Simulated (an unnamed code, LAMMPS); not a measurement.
# How settings change the result for glassy NaFeSi2O6 (120 atoms), part 2 of 4

One fixed geometry of glassy NaFeSi2O6 (120 atoms) is solved on a ladder of settings. A setting counts as converged where the r.m.s. difference of forces stays under 1 % of the r.m.s. force.

unnamed code; Kohn-Sham DFT, PBE, PAW (set soft_2), plane waves.

The cell: 12 Fe, 12 Na, 72 O and 24 Si. The quench rate of 10 K/ps is orders of magnitude faster than experiment. The network of bonds at the start is that of the classical potential that made the cell. Without a Hubbard term or exact exchange, open shells on Fe are likely too delocalised. Only the Γ point is sampled, in a cell whose shortest periodic width is 12 Å.

So far. Step 3 (Plane-wave single point): The r.m.s. force component of 1.2 eV/Å and the pressure of 2.3 GPa set the scale for the differences below.

### 4. Dispersion D3(BJ)

Semilocal functionals miss long-range dispersion, so a term for it is added. Such a term doesn't depend on the density, so the levels stay.

This step: Kohn-Sham DFT, PBE+D3(BJ), PAW (set soft_2), plane waves (unnamed code).

input.yaml

```yaml
crystal:
  lattice:
    - [11.8563, 0.0, 0.0]
    - [0.0, 11.8563, 0.0]
    - [0.0, 0.0, 11.8563]
  atoms:
    [... the 120 atom lines of step 3 ...]
magnetization:
  spin_polarized: true
kpoints:
  mp_grid: { grid: [1, 1, 1] }
hamiltonian:
  xc: pbe
  dispersion: d3bj
scf:
  occupations: { method: gaussian, width: 0.05 }
  lower_state_search: "off"
output:
  forces: true
  stress: true
  populations: true
  dos:
    method: { smearing: { sigma: 0.08 } }
    de: 0.1
    projected: { site_lists: { Fe: [Fe], Na: [Na], O: [O], Si: [Si] } }
  eigenvalues: true
```

Command:

```console
> dft run input.yaml --threads 4 --pin off --max-ram 8192MiB --backend cpu --events-out ev --progress --plain --runs-dir out
```

Numbers of over 12 decimals in the logs are rounded to 6 here.

Output:

```text
[...]
Crystal: 120 atoms, lattice volume = 1666.662 Å³
Basis set: ecut = 420 eV, 32531 PW (Γ), exchange–correlation on 160×160×160 points (8 copies of the dense FFT grid, shifted against one another)
Bands: 564, of which v1, the nominal top of the filled ones, is band 414 counted from 1 (413 counted from 0)
Symmetry: 1 space group operations
[...]
k-points: 1
[...]
Starting moments: Σ|m| = 60 μB on 12 of 120 sites
[...]
SCF iter   1: F=—  HF=-127900.645201 eV  |F-HF|=—  |Δ(HF+E_count)|=         —  Δρ=1.80e-1 (↑1.77e-1 ↓1.80e-1)  dr2=1.49e3  dr2_m=2.09e2  M=0.227 μB ∫|m|=26.133 μB  β_m=0.30  ethr=3.10e-3  ⟨swp⟩=6.0  Hψ=4705  notcnv=0  defer=34
[...]
SCF iter   4: F=—  HF=-127811.158055 eV  |F-HF|=—  |Δ(HF+E_count)|=    7.69e0  Δρ=5.33e-2 (↑5.33e-2 ↓4.59e-2)  dr2=1.13e2  dr2_m=1.64e1  M=1.802 μB ∫|m|=50.422 μB  β_m=0.30  ethr=3.10e-3  ⟨swp⟩=4.0  Hψ=2160  notcnv=0  defer=288
[...]
SCF iter   8: F=—  HF=-127809.030078 eV  |F-HF|=—  |Δ(HF+E_count)|=    1.16e0  Δρ=9.67e-3 (↑9.67e-3 ↓7.52e-3)  dr2=5.48e0  dr2_m=3.47e-1  M=-0.000 μB ∫|m|=57.635 μB  β_m=0.30  ethr=2.00e-3  ⟨swp⟩=3.0  Hψ=1968  notcnv=0  defer=285
[...]
SCF iter  10: F=—  HF=-127808.789958 eV  |F-HF|=—  |Δ(HF+E_count)|=   7.83e-2  Δρ=3.52e-3 (↑3.52e-3 ↓3.27e-3)  dr2=3.44e-1  dr2_m=1.32e-1  M=-0.000 μB ∫|m|=57.543 μB  β_m=0.42  ethr=9.76e-5  ⟨swp⟩=5.5  Hψ=1714  notcnv=0  defer=285
[...]
SCF iter  25: F=—  HF=-127809.029162 eV  |F-HF|=—  |Δ(HF+E_count)|=   9.16e-8  Δρ=1.65e-6 (↑1.47e-6 ↓1.65e-6)  dr2=1.34e-7  dr2_m=1.16e-8  M=-0.000 μB ∫|m|=57.549 μB  β_m=0.45  ethr=1.21e-11  ⟨swp⟩=15.0  Hψ=6510  notcnv=0
SCF iter  26: F=-127809.029162 eV  HF=-127809.029162 eV  |F-HF|=1.64e-8  |Δ(HF+E_count)|=   2.53e-8  Δρ=1.04e-6 (↑1.04e-6 ↓7.80e-7)  dr2=4.60e-8  dr2_m=4.61e-9  M=-0.000 μB ∫|m|=57.549 μB  ethr=1.21e-11  ⟨swp⟩=2.5  Hψ=3407  notcnv=0
WARN: dispersion: an atom stands within reach of a switch of its C6 between two reference coordination numbers of its element: through that C6 alone, e_disp changes by 0.025 eV or more while the distances to its neighbours run over a stretch of 0.05 Å that contains this geometry (sites counted from 0 in the run's list of atoms or, [...]
SCF 1 converged in 26 iterations: F = -127809.029162 eV  dr2 = 4.60e-8
[...]
SCF converged after 26 iterations
Magnetization: -0.0004 μB (413.9998 up, 414.0002 down)
Absolute magnetization: 57.5621 μB (∫|ρ↑−ρ↓|, with the PAW one-centre terms)
[...]
Per-site moments (μB) at R_I (Å): [(3.672136, 0.790702), (3.512019, 0.763810), (-3.713498, 0.793926), (3.533414, 0.753637), (3.614195, 0.787580), [...]
Free energy (F): -127809.029162 eV
[...]
Internal energy: -127809.029108 eV  (E = F + TS)
E sigma→0 (E₀):  -127809.029135 eV
Entropy (-TS):   -0.000053 eV (-0.000 meV/atom)
Fermi energy:    4.567660 eV
[...]
Σ components = -127809.029162   (vs F -127809.029162, Δ=0.00e0)
--- Forces (eV/Å), atoms counted from 1 ---
  atom   1  Fe    -0.34512751    -0.42830460     0.23327747
  atom   2  Fe     1.56319468    -0.86965392    -1.18041406
  atom   3  Fe     0.12146121     0.53068918    -0.54420616
  atom   4  Fe    -0.73757851     0.32419576    -0.30109760
[...]
atom 120  Si     0.74162883     1.38146929    -1.43232399
  max |Σ_I F_I| component: 1.97e-4 eV/Å
--- Stress (GPa, compression-positive) ---
       -0.559320      -0.294466      -1.101879
       -0.294467       0.897795       0.440384
       -1.101879       0.440384       1.959652
  P = ⅓ Tr σ = 0.7660 GPa (7.660 kbar)
--- Band table (eV) ---
[...]
--- Löwdin populations: 120 sites ---
  site symbol       q [e]    m [muB]
     0     Fe     14.4611     3.9265
     1     Fe     14.5276     3.8507
     2     Fe     14.4391    -3.9425
[...]
119     Si      2.3411    -0.0010
  spilling = 0.009047 (of n_electrons = 828.000000)
```

Wall time 3 min (4 threads of Arm Neoverse V1, shared host); peak memory 4.5 GiB; 12 min of CPU time.

The program notes that the dispersion model switches parameters near this geometry.

Forces differ from the reference by 56 meV/Å r.m.s., 4.6 % of their size; the pressure by -1.6 GPa. The program warns that the dispersion model switches parameters near this geometry, so part of the change in forces and pressure may be an artefact.

### 5. Functional PBEsol

PBEsol restores the gradient expansion of exchange for slowly varying densities and usually gives shorter bonds in solids than PBE.

This step: Kohn-Sham DFT, PBEsol, PAW (set soft_2), plane waves (unnamed code).

input.yaml: that of step 4 with these lines changed.

```diff
@@ -12,4 +12,3 @@
 hamiltonian:
-  xc: pbe
-  dispersion: d3bj
+  xc: pbesol
 scf:
@@ -20,5 +19,5 @@
   stress: true
-  populations: true
+  populations: intrinsic
   dos:
-    method: { smearing: { sigma: 0.08 } }
+    method: { smearing: { sigma: 0.15 } }
     de: 0.1
```

Output:

```text
[...]
Crystal: 120 atoms, lattice volume = 1666.662 Å³
Basis set: ecut = 420 eV, 32531 PW (Γ), exchange–correlation on 160×160×160 points (8 copies of the dense FFT grid, shifted against one another)
Bands: 564, of which v1, the nominal top of the filled ones, is band 414 counted from 1 (413 counted from 0)
Symmetry: 1 space group operations
[...]
k-points: 1
[...]
Starting moments: Σ|m| = 60 μB on 12 of 120 sites
[...]
SCF iter   1: F=—  HF=-126555.601472 eV  |F-HF|=—  |Δ(HF+E_count)|=         —  Δρ=1.83e-1 (↑1.80e-1 ↓1.83e-1)  dr2=1.54e3  dr2_m=2.18e2  M=0.157 μB ∫|m|=25.159 μB  β_m=0.30  ethr=3.10e-3  ⟨swp⟩=6.0  Hψ=4718  notcnv=0  defer=39
[...]
SCF iter   4: F=—  HF=-126467.027581 eV  |F-HF|=—  |Δ(HF+E_count)|=    8.31e0  Δρ=5.00e-2 (↑5.00e-2 ↓4.45e-2)  dr2=1.03e2  dr2_m=1.45e1  M=1.753 μB ∫|m|=50.525 μB  β_m=0.30  ethr=3.10e-3  ⟨swp⟩=4.0  Hψ=2159  notcnv=0  defer=287
[...]
SCF iter   9: F=—  HF=-126464.638231 eV  |F-HF|=—  |Δ(HF+E_count)|=   4.04e-1  Δρ=7.69e-3 (↑7.69e-3 ↓6.00e-3)  dr2=3.75e0  dr2_m=1.90e-1  M=-0.000 μB ∫|m|=57.565 μB  β_m=0.30  ethr=1.08e-3  ⟨swp⟩=4.0  Hψ=1869  notcnv=0  defer=285
[...]
SCF iter  11: F=—  HF=-126464.419177 eV  |F-HF|=—  |Δ(HF+E_count)|=   2.74e-2  Δρ=2.93e-3 (↑2.93e-3 ↓2.79e-3)  dr2=2.40e-1  dr2_m=9.44e-2  M=-0.000 μB ∫|m|=57.444 μB  β_m=0.42  ethr=7.65e-5  ⟨swp⟩=4.0  Hψ=1704  notcnv=0  defer=284
[...]
SCF iter  26: F=—  HF=-126464.585404 eV  |F-HF|=—  |Δ(HF+E_count)|=   1.83e-7  Δρ=1.99e-6 (↑1.59e-6 ↓1.99e-6)  dr2=1.73e-7  dr2_m=1.67e-8  M=-0.001 μB ∫|m|=57.445 μB  β_m=0.47  ethr=2.63e-11  ⟨swp⟩=2.0  Hψ=1630  notcnv=0  defer=282
SCF iter  27: F=-126464.585404 eV  HF=-126464.585404 eV  |F-HF|=4.51e-9  |Δ(HF+E_count)|=   4.74e-8  Δρ=8.52e-7 (↑7.59e-7 ↓8.52e-7)  dr2=4.01e-8  dr2_m=2.88e-9  M=-0.001 μB ∫|m|=57.445 μB  ethr=1.21e-11  ⟨swp⟩=13.5  Hψ=6260  notcnv=0
SCF 1 converged in 27 iterations: F = -126464.585404 eV  dr2 = 4.01e-8
[...]
SCF converged after 27 iterations
Magnetization: -0.0005 μB (413.9997 up, 414.0003 down)
Absolute magnetization: 57.4570 μB (∫|ρ↑−ρ↓|, with the PAW one-centre terms)
[...]
Per-site moments (μB) at R_I (Å): [(3.658859, 0.790702), (3.497970, 0.763810), (-3.699839, 0.793926), (3.518438, 0.753637), (3.602140, 0.787580), [...]
Free energy (F): -126464.585404 eV
[...]
Internal energy: -126464.585334 eV  (E = F + TS)
E sigma→0 (E₀):  -126464.585369 eV
Entropy (-TS):   -0.000070 eV (-0.001 meV/atom)
Fermi energy:    4.472587 eV
[...]
Σ components = -126464.585404   (vs F -126464.585404, Δ=0.00e0)
--- Forces (eV/Å), atoms counted from 1 ---
  atom   1  Fe    -0.34419724    -0.44783752     0.36501473
  atom   2  Fe     1.61798746    -0.82994734    -1.23427851
  atom   3  Fe     0.12788215     0.42966123    -0.58991793
  atom   4  Fe    -0.73763370     0.28022916    -0.29087672
[...]
atom 120  Si     0.74941409     1.40206800    -1.39686156
  max |Σ_I F_I| component: 7.98e-5 eV/Å
--- Stress (GPa, compression-positive) ---
       -1.936894      -0.303056      -1.081155
       -0.303057      -0.578722       0.299091
       -1.081155       0.299091       0.486987
  P = ⅓ Tr σ = -0.6762 GPa (-6.762 kbar)
--- Band table (eV) ---
[...]
--- intrinsic populations: 120 sites ---
  site symbol       q [e]    m [muB]
     0     Fe     14.5042     3.9233
     1     Fe     14.5736     3.8501
     2     Fe     14.4820    -3.9381
[...]
119     Si      2.3857    -0.0010
  spilling = 0.000000 (of n_electrons = 828.000000)
```

It took 2.9 min on 4 threads; peak memory 4.5 GiB; 12 min of CPU time.

Forces differ from the reference by 68 meV/Å r.m.s., 5.5 % of their size; the pressure by -3.0 GPa and the gap by -0.0054 eV.

### 6. Cutoff 200 eV

The basis is cut, and this run measures the price in accuracy. It goes from 420 to 200 eV.

This step: Kohn-Sham DFT, PBE, PAW (set soft_2), plane waves (unnamed code).

input.yaml, the sections that differ from step 5:

```yaml
hamiltonian:
  xc: pbe
output:
  forces: true
  stress: true
  populations: true
  dos:
    method: { smearing: { sigma: 0.08 } }
    de: 0.1
    projected: { site_lists: { Fe: [Fe], Na: [Na], O: [O], Si: [Si] } }
  eigenvalues: true
basis:
  ecutwfc: "200 eV"
# crystal, magnetization, kpoints, scf: as in step 5
```

Output:

```text
Warning: basis.ecutwfc = 200 eV is below the records' recommended 420 eV, and the density's cutoff is lower with it unless basis.ecutrho_ratio is high enough to keep the records' density cutoff: compare with a run at a higher cutoff
[...]
Crystal: 120 atoms, lattice volume = 1666.662 Å³
Basis set: ecut = 200 eV, 10779 PW (Γ), exchange–correlation on 120×120×120 points (8 copies of the dense FFT grid, shifted against one another)
Bands: 564, of which v1, the nominal top of the filled ones, is band 414 counted from 1 (413 counted from 0)
Symmetry: 1 space group operations
[...]
k-points: 1
[...]
Starting moments: Σ|m| = 60 μB on 12 of 120 sites
[...]
SCF iter   1: F=—  HF=-127198.837928 eV  |F-HF|=—  |Δ(HF+E_count)|=         —  Δρ=1.72e-1 (↑1.69e-1 ↓1.72e-1)  dr2=1.28e3  dr2_m=2.09e2  M=0.063 μB ∫|m|=26.273 μB  β_m=0.30  ethr=3.10e-3  ⟨swp⟩=5.0  Hψ=4088  notcnv=0  defer=199
[...]
SCF iter  37: F=-127118.752263 eV  HF=-127118.752263 eV  |F-HF|=1.67e-8  |Δ(HF+E_count)|=   8.16e-9  Δρ=1.25e-6 (↑6.40e-7 ↓1.25e-6)  dr2=4.55e-8  dr2_m=7.05e-9  M=0.009 μB ∫|m|=57.124 μB  ethr=1.21e-11  ⟨swp⟩=1.0  Hψ=2188  notcnv=0
SCF 1 converged in 37 iterations: F = -127118.752263 eV  dr2 = 4.55e-8
[...]
SCF converged after 37 iterations
Magnetization: 0.0093 μB (414.0047 up, 413.9953 down)
Absolute magnetization: 57.1366 μB (∫|ρ↑−ρ↓|, with the PAW one-centre terms)
[...]
Per-site moments (μB) at R_I (Å): [(3.627251, 0.790702), (3.464763, 0.763810), (-3.647549, 0.793926), (3.481395, 0.753637), (3.566813, 0.787580), [...]
Free energy (F): -127118.752263 eV
[...]
Internal energy: -127118.738775 eV  (E = F + TS)
E sigma→0 (E₀):  -127118.745519 eV
Entropy (-TS):   -0.013488 eV (-0.112 meV/atom)
Fermi energy:    4.413772 eV
[...]
--- Forces (eV/Å), atoms counted from 1 ---
  atom   1  Fe    -0.20733012     0.16864624     0.09448044
  atom   2  Fe     2.81558078    -1.72757030    -1.90845966
  atom   3  Fe    -0.20940538     3.26502734    -0.97583488
  atom   4  Fe    -1.76119156     2.10209699    -1.86191120
  atom   5  Fe     2.10849883     0.43622796     0.37954012
  atom   6  Fe    -1.56544787     0.60542156    -1.10637077
  atom   7  Fe    -1.72527864     2.96473236     0.64009201
  atom   8  Fe     1.23290267    -0.69014247    -0.41928646
  atom   9  Fe     2.05713262    -1.53326177     1.06108807
  atom  10  Fe     1.31225815     0.46227021    -2.41998592
  atom  11  Fe    -1.72964809    -0.31716353    -0.70113241
  atom  12  Fe     0.84990758    -1.61744054     1.03969648
  atom  13  Na    -0.69468260    -0.06734882     0.08113751
  atom  14  Na    -0.10318658    -0.17799900    -0.39097204
[...]
atom 119  Si    -1.26900395     0.09913214     0.10499175
  atom 120  Si     0.66682988     1.06766922    -0.78123744
  max |Σ_I F_I| component: 3.41e-3 eV/Å
--- Stress (GPa, compression-positive) ---
        4.506033      -0.502920      -1.068072
       -0.502921       5.822119       0.606148
       -1.068073       0.606148       5.723422
  P = ⅓ Tr σ = 5.3505 GPa (53.505 kbar)
--- Band table (eV) ---
[...]
--- Löwdin populations: 120 sites ---
  site symbol       q [e]    m [muB]
     0     Fe     14.4291     3.7242
     1     Fe     14.4968     3.6549
     2     Fe     14.4136    -3.7186
[...]
119     Si      2.2612    -0.0001
  spilling = 0.008892 (of n_electrons = 828.000000)
```

Wall time 86 s (4 threads); peak memory 1.9 GiB; 5.6 min of CPU time.

The program notes that the cutoff lies under the one recommended for these potentials.

Forces differ from the reference by 599 meV/Å r.m.s., 49 % of their size, far over a tolerance of 1 %; the energy by +5604 meV/atom, the pressure by +3.0 GPa and the gap by -0.13 eV. The setting is coarser than the default on purpose.

### 7. Cutoff 250 eV

The basis is cut, and this run measures the price in accuracy. It goes from 420 to 250 eV.

input.yaml: that of step 6 with these lines changed.

```diff
@@ -21,3 +21,3 @@
   dos:
-    method: { smearing: { sigma: 0.08 } }
+    method: { smearing: { sigma: 0.15 } }
     de: 0.1
@@ -26,2 +26,2 @@
 basis:
-  ecutwfc: "200 eV"
+  ecutwfc: "250 eV"
```

Output:

```text
[...]
Crystal: 120 atoms, lattice volume = 1666.662 Å³
Basis set: ecut = 250 eV, 14939 PW (Γ), exchange–correlation on 128×128×128 points (8 copies of the dense FFT grid, shifted against one another)
Bands: 564, of which v1, the nominal top of the filled ones, is band 414 counted from 1 (413 counted from 0)
Symmetry: 1 space group operations
[...]
k-points: 1
[...]
Starting moments: Σ|m| = 60 μB on 12 of 120 sites
[...]
SCF iter   1: F=—  HF=-127704.777533 eV  |F-HF|=—  |Δ(HF+E_count)|=         —  Δρ=1.85e-1 (↑1.81e-1 ↓1.85e-1)  dr2=1.56e3  dr2_m=2.24e2  M=0.076 μB ∫|m|=24.445 μB  β_m=0.30  ethr=3.10e-3  ⟨swp⟩=7.0  Hψ=4217  notcnv=0  defer=202
[...]
SCF iter  26: F=-127619.621303 eV  HF=-127619.621303 eV  |F-HF|=1.63e-9  |Δ(HF+E_count)|=   2.55e-8  Δρ=7.17e-7 (↑6.41e-7 ↓7.17e-7)  dr2=2.84e-8  dr2_m=2.13e-9  M=-0.000 μB ∫|m|=57.457 μB  ethr=1.21e-11  ⟨swp⟩=3.0  Hψ=1969  notcnv=0
SCF 1 converged in 26 iterations: F = -127619.621303 eV  dr2 = 2.84e-8
[...]
SCF converged after 26 iterations
Magnetization: -0.0001 μB (414.0000 up, 414.0000 down)
Absolute magnetization: 57.4696 μB (∫|ρ↑−ρ↓|, with the PAW one-centre terms)
[...]
Per-site moments (μB) at R_I (Å): [(3.695628, 0.790702), (3.536429, 0.763810), (-3.740373, 0.793926), (3.558123, 0.753637), (3.637614, 0.787580), [...]
Free energy (F): -127619.621303 eV
[...]
Internal energy: -127619.621294 eV  (E = F + TS)
E sigma→0 (E₀):  -127619.621299 eV
Entropy (-TS):   -0.000008 eV (-0.000 meV/atom)
Fermi energy:    4.416797 eV
[...]
--- Forces (eV/Å), atoms counted from 1 ---
  atom   1  Fe    -0.21394027    -0.21898642     0.50616667
  atom   2  Fe     1.91762453    -0.95149687    -1.16506285
  atom   3  Fe     0.24269489     0.04255273    -0.53185783
  atom   4  Fe    -1.08983624     0.30139085    -0.42682446
  atom   5  Fe    -0.28945186     1.32314958    -0.79623670
  atom   6  Fe    -0.38936209    -0.65070249     1.64006459
  atom   7  Fe    -1.10962847     1.13476996     0.68589349
  atom   8  Fe     0.20510571    -0.12899324    -0.63309906
  atom   9  Fe     1.09909280     0.01805329     1.13931036
  atom  10  Fe     0.16341931     0.50497550    -1.63588749
  atom  11  Fe    -1.32427921    -0.64521107    -1.28545366
  atom  12  Fe     0.51005983    -1.49813975     0.77751268
  atom  13  Na    -0.55770253     0.15148877     0.00665034
  atom  14  Na    -0.17394658    -0.11707113    -0.62134599
[...]
atom 119  Si    -1.15496827     0.29620724    -0.10814554
  atom 120  Si     0.74560250     1.32526539    -1.26379155
  max |Σ_I F_I| component: 1.13e-3 eV/Å
--- Stress (GPa, compression-positive) ---
        1.943458      -0.320781      -1.094533
       -0.320782       3.263292       0.445130
       -1.094533       0.445129       4.548367
  P = ⅓ Tr σ = 3.2517 GPa (32.517 kbar)
--- Band table (eV) ---
[...]
--- Löwdin populations: 120 sites ---
  site symbol       q [e]    m [muB]
     0     Fe     14.4539     3.8776
     1     Fe     14.5206     3.8065
     2     Fe     14.4338    -3.8958
[...]
119     Si      2.3077    -0.0025
  spilling = 0.008160 (of n_electrons = 828.000000)
```

Run time: 1.7 min. Hardware: 4 threads; peak memory 2.4 GiB.

Forces differ from the reference by 196 meV/Å r.m.s., 16 % of their size, far over a tolerance of 1 %; the energy by +1430 meV/atom, the pressure by +0.92 GPa and the gap by +0.035 eV. The setting is coarser than the default on purpose.

[end of part 2 of 4]

[Logs are printed without paths, hosts, clocks, repeated set-up lines and the standing remarks that a program may print on its own settings, such as how far it seeks lower states.]

[Hosts, paths, dates, database ids (printed as entryN), source tags and the programs' standing remarks are cut or masked in the printed files.]
